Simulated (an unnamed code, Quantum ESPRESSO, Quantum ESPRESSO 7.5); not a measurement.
# Conductance against width: vacuum gaps between two Cu(100) faces

Wanted: T at the Fermi level along a series, and its decay constant, for vacuum gaps between two Cu(100) faces.

Calculated with Quantum ESPRESSO 7.5; plane-wave DFT, PBE, PseudoDojo norm-conserving pseudopotentials (cross-check by the unnamed code with PAW datasets).

In doubt: a PseudoDojo file used here is known to give poor structures and forces, which bears on pressures, cells, forces and phonons.

## Step 1: The starting structure

The cell holds 12 atoms: 12 Cu. Its edges and angles: a = 2.574 Å, b = 2.574 Å, c = 24.520 Å, α = 90.0°, β = 90.0°, γ = 90.0°. It derives from Cu. Regions: left lead, 6 atoms (6 Cu); right lead, 6 atoms (6 Cu). The structure is stacked along c, and the current runs across the ab planes.

## Step 2: Ground state, 4.5 Å

One periodic cell holds a stretch of lead, the junction and more lead; the atoms stay as built.

j0.scf.in

```
&control
  prefix = 'j0.scf'
  outdir = './out'
  pseudo_dir = './pseudo'
  calculation = 'scf'
  tprnfor = .true.
/
&system
  ibrav = 0
  nat = 12
  ntyp = 1
  ecutwfc = 84
  ecutrho = 336
  occupations = 'smearing'
  smearing = 'mv'
  degauss = 0.01
/
&electrons
  conv_thr = 1e-07
  mixing_beta = 0.25
  electron_maxstep = 120
  mixing_mode = 'local-TF'
/
ATOMIC_SPECIES
  Cu  63.5460  Cu.dojo-sr-pbe-0.4.1-standard.upf
CELL_PARAMETERS angstrom
  2.57386868351903 0.00000000000000 0.00000000000000
  0.00000000000000 2.57386868351903 0.00000000000000
  0.00000000000000 0.00000000000000 24.52000000000000
ATOMIC_POSITIONS crystal
  Cu  0.000000000000 0.000000000000 0.000000000000
  Cu  0.500000000000 0.500000000000 0.074225122349
  Cu  0.000000000000 0.000000000000 0.148450244698
  Cu  0.500000000000 0.500000000000 0.222675367047
  Cu  0.000000000000 0.000000000000 0.296900489396
  Cu  0.500000000000 0.500000000000 0.371125611746
  Cu  0.000000000000 0.000000000000 0.554649265905
  Cu  0.500000000000 0.500000000000 0.628874388254
  Cu  0.000000000000 0.000000000000 0.703099510604
  Cu  0.500000000000 0.500000000000 0.777324632953
  Cu  0.000000000000 0.000000000000 0.851549755302
  Cu  0.500000000000 0.500000000000 0.925774877651
K_POINTS automatic
  9 9 1 0 0 0
```

Launch:

```console
OMP_NUM_THREADS=1 mpirun -n 8 pw.x -nk 4 -in j0.scf.in > j0.scf.out
```

The program printed:

```text
Program PWSCF v.7.5 starts
[citation notice left out]

     Parallel version (MPI & OpenMP), running on       8 processor cores
     Number of MPI processes:                 8
     Threads/MPI process:                     1

     MPI processes distributed on     1 nodes
[...]
Current dimensions of program PWSCF are:
     Max number of different atomic species (ntypx) = 10
     Max number of k-points (npk) =  40000
     Max angular momentum in pseudopotentials (lmaxx) =  4
     Message from routine setup:
     using ibrav=0 with symmetry is DISCOURAGED, use correct ibrav instead

     K-points division:     npool     =       4
     R & G space division:  proc/nbgrp/npool/nimage =       2
     Subspace diagonalization in iterative solution of the eigenvalue problem:
     a serial algorithm will be used

     Parallelization info
     --------------------
     sticks:   dense  smooth     PW     G-vecs:    dense   smooth      PW
     Min         316     316     92                56980    56980    9216
     Max         317     317     93                56987    56987    9219
     Sum         633     633    185               113967   113967   18435

     Using Slab Decomposition

     bravais-lattice index     =            0
     lattice parameter (alat)  =       4.8639  a.u.
     unit-cell volume          =    1096.2001 (a.u.)^3
     number of atoms/cell      =           12
     number of atomic types    =            1
     number of electrons       =       228.00
     number of Kohn-Sham states=          137
     kinetic-energy cutoff     =      84.0000  Ry
     charge density cutoff     =     336.0000  Ry
     scf convergence threshold =      1.0E-07
     mixing beta               =       0.2500
     number of iterations used =            8  local-TF  mixing
     Exchange-correlation= PBE
                           (   1   4   3   4   0   0   0)

     celldm(1)=   4.863907  celldm(2)=   0.000000  celldm(3)=   0.000000
     celldm(4)=   0.000000  celldm(5)=   0.000000  celldm(6)=   0.000000

     crystal axes: (cart. coord. in units of alat)
               a(1) = (   1.000000   0.000000   0.000000 )
               a(2) = (   0.000000   1.000000   0.000000 )
               a(3) = (   0.000000   0.000000   9.526516 )

     reciprocal axes: (cart. coord. in units 2 pi/alat)
               b(1) = (  1.000000  0.000000  0.000000 )
               b(2) = (  0.000000  1.000000  0.000000 )
               b(3) = (  0.000000  0.000000  0.104970 )

     PseudoPot. # 1 for Cu read from file:
     ./pseudo/Cu.dojo-sr-pbe-0.4.1-standard.upf
     Pseudo is Norm-conserving + core correction, Zval = 19.0
     Generated using ONCVPSP code by D. R. Hamann
     Using radial grid of 1492 points,  6 beta functions with:
                l(1) =   0
                l(2) =   0
                l(3) =   1
                l(4) =   1
                l(5) =   2
                l(6) =   2

     atomic species   valence    mass     pseudopotential
     Cu               19.00    63.54600     Cu( 1.00)

      8 Sym. Ops. (no inversion) found

   Cartesian axes

     site n.     atom                  positions (alat units)
         1        Cu     tau(   1) = (   0.0000000   0.0000000   0.0000000  )
         2        Cu     tau(   2) = (   0.5000000   0.5000000   0.7071068  )
         3        Cu     tau(   3) = (   0.0000000   0.0000000   1.4142136  )
         4        Cu     tau(   4) = (   0.5000000   0.5000000   2.1213203  )
         5        Cu     tau(   5) = (   0.0000000   0.0000000   2.8284271  )
         6        Cu     tau(   6) = (   0.5000000   0.5000000   3.5355339  )
         7        Cu     tau(   7) = (   0.0000000   0.0000000   5.2838748  )
         8        Cu     tau(   8) = (   0.5000000   0.5000000   5.9909816  )
         9        Cu     tau(   9) = (   0.0000000   0.0000000   6.6980884  )
        10        Cu     tau(  10) = (   0.5000000   0.5000000   7.4051952  )
        11        Cu     tau(  11) = (   0.0000000   0.0000000   8.1123020  )
        12        Cu     tau(  12) = (   0.5000000   0.5000000   8.8194088  )

     number of k points=    15  Marzari-Vanderbilt smearing, width (Ry)=  0.0100
                       cart. coord. in units 2pi/alat
        k(    1) = (   0.0000000   0.0000000   0.0000000), wk =   0.0246914
        k(    2) = (   0.0000000   0.1111111   0.0000000), wk =   0.0987654
        k(    3) = (   0.0000000   0.2222222   0.0000000), wk =   0.0987654
        k(    4) = (   0.0000000   0.3333333   0.0000000), wk =   0.0987654
        k(    5) = (   0.0000000   0.4444444   0.0000000), wk =   0.0987654
        k(    6) = (   0.1111111   0.1111111   0.0000000), wk =   0.0987654
        k(    7) = (   0.1111111   0.2222222   0.0000000), wk =   0.1975309
        k(    8) = (   0.1111111   0.3333333   0.0000000), wk =   0.1975309
        k(    9) = (   0.1111111   0.4444444   0.0000000), wk =   0.1975309
        k(   10) = (   0.2222222   0.2222222   0.0000000), wk =   0.0987654
[...]
k(   15) = (   0.4444444   0.4444444   0.0000000), wk =   0.0987654

     Dense  grid:   113967 G-vectors     FFT dimensions: (  30,  30, 288)

     Estimated max dynamical RAM per process >     195.48 MB

     Estimated total dynamical RAM >       1.45 GB

     Initial potential from superposition of free atoms

     starting charge     227.9962, renormalised to     228.0000
     Starting wfcs are  120 randomized atomic wfcs +   17 random wfcs

     total cpu time spent up to now is        3.7 secs

     per-process dynamical memory:   126.7 Mb

     Self-consistent Calculation

     iteration #  1     ecut=    84.00 Ry     beta= 0.25
     Davidson diagonalization with overlap
     ethr =  1.00E-02,  avg # of iterations =  3.6

     total cpu time spent up to now is       15.3 secs

     total energy              =   -4550.66737524 Ry
     estimated scf accuracy    <       2.92282216 Ry

     iteration #  2     ecut=    84.00 Ry     beta= 0.25
[...]
total energy              =   -4550.33872442 Ry
     estimated scf accuracy    <       1.09760277 Ry

     iteration #  3     ecut=    84.00 Ry     beta= 0.25
[...]
total energy              =   -4550.50462406 Ry
     estimated scf accuracy    <       0.07140836 Ry

     iteration #  4     ecut=    84.00 Ry     beta= 0.25
[...]
total energy              =   -4550.50312981 Ry
     estimated scf accuracy    <       0.02534945 Ry

[...]
11.9357  11.9894  11.9965  12.1276  12.1466  12.2752  12.3540  12.3781
    12.4133  12.4277  12.4627  12.4752  12.4843  12.5246  12.5396  12.5677
    12.6048  12.6151  12.6423  12.6752  12.6869  12.7416  12.7824  12.8539
    12.8857  12.8922  12.8937  12.9315  13.0014  13.0820  13.1387  13.1817
    13.1825  13.1964  13.2633  13.2639  13.4935  14.5489  14.9900  16.4615
    16.7210  21.8611  22.2895  24.8853  24.9710  25.2650  25.4031  25.7347
    26.3065  26.9927  27.8658  27.9753  28.3022  28.6881  28.8156  28.9169
    29.3095

          k = 0.0000 0.2222 0.0000 ( 14224 PWs)   bands (ev):

   -97.9500 -97.9495 -97.9450 -97.9436 -97.9408 -97.9363 -97.9320 -97.9320
   -97.9034 -97.9034 -97.4431 -97.4431 -55.3834 -55.3822 -55.3755 -55.3707
   -55.3633 -55.3531 -55.3494 -55.3439 -55.3399 -55.3345 -55.3311 -55.3303
   -55.3296 -55.3278 -55.3231 -55.3199 -55.3173 -55.3130 -55.3109 -55.3095
   -55.3084 -55.3047 -55.3032 -55.3020 -55.2973 -55.2973 -55.2915 -55.2915
   -55.2757 -55.2757 -54.8605 -54.8605 -54.8375 -54.8375 -54.8139 -54.8139
     6.5365   6.7627   7.1197   7.6006   8.1584   8.7987   9.3874   9.9117
    10.2062  10.3163  10.4710  10.4950  10.6149  10.6816  10.7935  10.9355
    11.0862  11.2269  11.3414  11.4180  11.4475  11.5109  11.5111  11.6564
    11.6706  11.7523  11.7814  11.8457  11.8537  11.8548  11.8615  11.8650
    11.8871  11.8901  11.9237  11.9483  11.9710  11.9930  12.0237  12.0853
    12.1936  12.3078  12.3493  12.3780  12.3842  12.4152  12.5077  12.5387
    12.5587  12.5642  12.6033  12.6463  12.6577  12.6647  12.6870  12.7608
    12.8603  12.9214  12.9514  13.0137  13.0689  13.0801  13.1147  13.1292
    13.1333  13.2380  13.2387  13.7915  14.3401  15.6074  16.1613  17.9468
    17.9721  21.2227  21.5029  21.9420  22.4370  22.6022  22.7886  23.1764
    24.0091  24.7877  25.6130  25.9064  26.0631  26.7693  28.2049  29.1790
    29.4801

          k = 0.0000 0.3333 0.0000 ( 14276 PWs)   bands (ev):

   -97.9469 -97.9466 -97.9431 -97.9426 -97.9400 -97.9366 -97.9308 -97.9308
   -97.9022 -97.9022 -97.4417 -97.4416 -55.3891 -55.3865 -55.3841 -55.3799
   -55.3712 -55.3688 -55.3598 -55.3583 -55.3495 -55.3475 -55.3400 -55.3323
   -55.3254 -55.3247 -55.3232 -55.3212 -55.3196 -55.3160 -55.3157 -55.3142
   -55.3114 -55.3061 -55.3050 -55.3047 -55.3030 -55.3030 -55.2960 -55.2959
   -55.2754 -55.2754 -54.8779 -54.8778 -54.8363 -54.8362 -54.8125 -54.8125
     7.8480   8.0328   8.3146   8.6704   9.0507   9.4391   9.7757  10.0799
    10.3245  10.5377  10.7084  10.7401  10.8676  10.9694  11.1222  11.2943
    11.3023  11.3817  11.4848  11.5276  11.5741  11.6377  11.6428  11.7006
    11.7194  11.7355  11.7829  11.7830  11.7858  11.7917  11.7959  11.7966
    11.8249  11.8395  11.8487  11.8542  11.9519  11.9596  12.0268  12.0276
    12.0675  12.1012  12.2223  12.2519  12.3657  12.3791  12.3898  12.4255
    12.5171  12.6300  12.7482  12.8343  12.8486  12.8489  12.9215  12.9256
    12.9502  12.9858  12.9971  13.0236  13.0408  13.0959  13.1006  13.1251
    13.2050  13.2056  13.5727  14.5006  15.2647  16.6068  17.2027  17.7751
    18.4461  18.8696  19.3255  19.5795  19.9036  20.0229  20.6890  21.4128
    22.4636  23.2374  23.6713  23.8346  24.7388  25.4455  26.8503  27.2342
    27.4762

          k = 0.0000 0.4444 0.0000 ( 14264 PWs)   bands (ev):

   -97.9441 -97.9441 -97.9425 -97.9425 -97.9389 -97.9375 -97.9301 -97.9301
   -97.9014 -97.9014 -97.4407 -97.4407 -55.3971 -55.3957 -55.3917 -55.3887
   -55.3801 -55.3768 -55.3687 -55.3676 -55.3515 -55.3493 -55.3412 -55.3321
   -55.3304 -55.3240 -55.3201 -55.3201 -55.3199 -55.3168 -55.3162 -55.3157
   -55.3129 -55.3101 -55.3095 -55.3093 -55.3027 -55.3027 -55.2982 -55.2982
   -55.2752 -55.2752 -54.8891 -54.8891 -54.8354 -54.8354 -54.8116 -54.8116
     9.3218   9.3700   9.4321   9.5040   9.5875   9.6921   9.8186   9.9650
    10.1270  10.2965  10.5951  10.6195  11.2315  11.2438  11.3087  11.3462
    11.4183  11.4571  11.5268  11.5568  11.5734  11.6097  11.6266  11.6489
    11.6608  11.6753  11.6946  11.6962  11.7638  11.7642  11.7675  11.8417
    11.8721  11.8771  11.9491  11.9867  12.0007  12.0123  12.1236  12.1640
    12.1958  12.2027  12.3440  12.3809  12.5291  12.5294  12.6185  12.6545
    12.7279  12.7917  12.8703  12.8873  12.9206  12.9889  13.0225  13.0532
    13.0713  13.0851  13.1811  13.1821  13.3570  13.3648  13.5614  13.6403
    13.7289  13.7711  14.0773  14.7091  15.0491  15.1916  15.3028  15.3696
    17.8227  17.9591  18.5406  18.6877  19.3864  19.4996  20.1370  20.3690
    21.7487  21.8304  22.2199  22.6580  24.4937  24.7453  25.4232  25.4477
    27.6967

          k = 0.1111 0.1111 0.0000 ( 14168 PWs)   bands (ev):

   -97.9516 -97.9509 -97.9461 -97.9442 -97.9411 -97.9363 -97.9326 -97.9326
   -97.9040 -97.9040 -97.4438 -97.4438 -55.3875 -55.3821 -55.3710 -55.3632
   -55.3525 -55.3433 -55.3409 -55.3394 -55.3361 -55.3329 -55.3325 -55.3292
   -55.3251 -55.3242 -55.3199 -55.3170 -55.3162 -55.3121 -55.3108 -55.3083
   -55.3075 -55.3045 -55.3043 -55.3038 -55.2935 -55.2935 -55.2814 -55.2814
   -55.2814 -55.2814 -54.8448 -54.8447 -54.8446 -54.8446 -54.8147 -54.8146
     5.9725   6.2090   6.5841   7.0946   7.6948   8.4022   9.0707   9.6874
    10.0113  10.1044  10.2619  10.2958  10.4953  10.5584  10.6575  10.7797
    10.9190  11.0720  11.2235  11.3574  11.4611  11.5235  11.5287  11.7237
    11.7294  11.8284  11.8345  11.8364  11.8443  11.8527  11.8660  11.8838
    11.9029  11.9239  11.9367  12.0322  12.1223  12.1849  12.2923  12.3124
    12.3176  12.3537  12.3614  12.3654  12.4196  12.5038  12.5474  12.5591
    12.5600  12.5740  12.5870  12.6114  12.6905  12.7422  12.7588  12.7812
    12.8247  12.8600  12.8936  12.9405  13.0304  13.0349  13.0952  13.1430
    13.2066  13.2097  13.2272  13.5466  13.9094  14.9841  15.4512  17.0075
    17.1827  22.0668  22.4404  24.9702  25.1240  25.2574  25.6155  25.6982
    25.7014  25.9745  26.3056  26.4168  26.9607  26.9928  27.6147  27.8547
    28.4830

[...]
the Fermi energy is    14.6718 ev

!    total energy              =   -4550.50437153 Ry
     estimated scf accuracy    <       0.00000007 Ry
     smearing contrib. (-TS)   =      -0.00047917 Ry
     internal energy E=F+TS    =   -4550.50389236 Ry

     The total energy is F=E-TS. E is the sum of the following terms:
     one-electron contribution =   -5138.22644847 Ry
     hartree contribution      =    2682.95879521 Ry
     xc contribution           =    -559.60392955 Ry
     ewald contribution        =   -1535.63230955 Ry

     convergence has been achieved in  11 iterations

     Forces acting on atoms (cartesian axes, Ry/au):

     atom    1 type  1   force =     0.00000000    0.00000000    0.00107687
     atom    2 type  1   force =     0.00000000    0.00000000   -0.00156810
     atom    3 type  1   force =     0.00000000    0.00000000    0.00040952
     atom    4 type  1   force =     0.00000000    0.00000000    0.00124028
     atom    5 type  1   force =     0.00000000    0.00000000    0.01043104
     atom    6 type  1   force =     0.00000000    0.00000000   -0.00446948
     atom    7 type  1   force =     0.00000000    0.00000000    0.00450474
     atom    8 type  1   force =     0.00000000    0.00000000   -0.01044813
     atom    9 type  1   force =     0.00000000    0.00000000   -0.00126178
     atom   10 type  1   force =     0.00000000    0.00000000   -0.00037583
     atom   11 type  1   force =     0.00000000    0.00000000    0.00152651
     atom   12 type  1   force =     0.00000000    0.00000000   -0.00106563

     Total force =     0.016394     Total SCF correction =     0.002270
     SCF correction compared to forces is large: reduce conv_thr to get better values

[...]
=------------------------------------------------------------------------------=
   JOB DONE.
=------------------------------------------------------------------------------=
```

Run time: 1.8 min. Hardware: 8 MPI ranks of Arm Neoverse V1, shared host; peak memory 1.8 GiB; 15 min of CPU time.

This step gave:

```
free energy  : -61912.7660 eV
Fermi energy : 14.67 eV
```

The run needed 11 iterations to bring the estimated error under 1e-07 Ry; the largest force on any atom, held or free, is 0.27 eV/Å.

(Continued in part 2 of 4.)

[Logs are printed without paths, hosts, clocks, repeated set-up lines and the standing remarks that a program may print on its own settings, such as how far it seeks lower states.]

[Hosts, paths, dates, database ids (printed as entryN), source tags and the programs' standing remarks are cut or masked in the printed files.]

[Maps of the electrostatic potential energy from the unnamed code leave out the sawtooth potential of an applied field or a dipole correction, so their vacuum need not be flat; planar profiles and work functions include it.]
